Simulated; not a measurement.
Entries from a set of simulations; values are calculated unless marked as measured.

## Ba2Nb3, from a guessed structure to a relaxed one

Symmetry: Immm, No. 71, orthorhombic system. Conventional cell: a = 4.395 Å, b = 5.408 Å, c = 12.009 Å, α = 90.00°, β = 90.00°, γ = 90.00°. Nearest to Ba lie 8 Nb at 3.59 to 3.75 Å and 4 Ba at 3.62 Å. Nearest to Nb lie 4 Nb at 2.60 to 2.77 Å and 6 Ba at 3.59 to 3.75 Å. Nb has 4 Nb at 2.60 Å and 4 Ba at 3.69 Å nearest. Farther neighbours are not listed.

```
Ba Nb
1.0
    -2.19759    2.70389    6.00436
     2.19759   -2.70389    6.00436
     2.19759    2.70389   -6.00436
Ba Nb
2 3
Cartesian
  2.1976 0.0000 3.4882
  0.0000 2.7039 2.5162
  2.1976 1.3855 0.0000
  0.0000 1.3184 6.0044
  0.0000 0.0000 0.0000
```

| Property | Result |
| --- | --- |
| method | DFT, PBEsol, plane-wave PAW, files of the set soft_1, scalar-relativistic, no spin, cell and ions relaxed at zero pressure; PAW set soft_1 |
| program | unnamed code |
| settings | cutoff 420 eV, 7×7×7 k-mesh, Fermi-Dirac occupations, smearing width 0.05 eV, PAW set soft 1 |
| cost | 1 run, 53 s in all on 4 threads of Arm Neoverse V2, shared host (the runs of this entry) |
| notes | Spin-orbit coupling is left out, which can matter for elements this heavy. The runs have no spin, and magnetism wasn’t tested. |
| space group, relaxed | Immm |
| conventional cell | a = 4.395, b = 5.408, c = 12.009 Å; α = 90.0°, β = 90.0°, γ = 90.0° |
| volume per atom | 28.54 Å³ (guess 30.28) |

Ba2Nb3 relaxes to Immm with a = 4.395, b = 5.408 and c = 12.009 Å. The guessed volume was 6 % too large.

[Logs are printed without paths, hosts, clocks, repeated set-up lines and the standing remarks that a program may print on its own settings, such as how far it seeks lower states.]

[Hosts, paths, dates, database ids (printed as entryN), source tags and the programs' standing remarks are cut or masked in the printed files.]
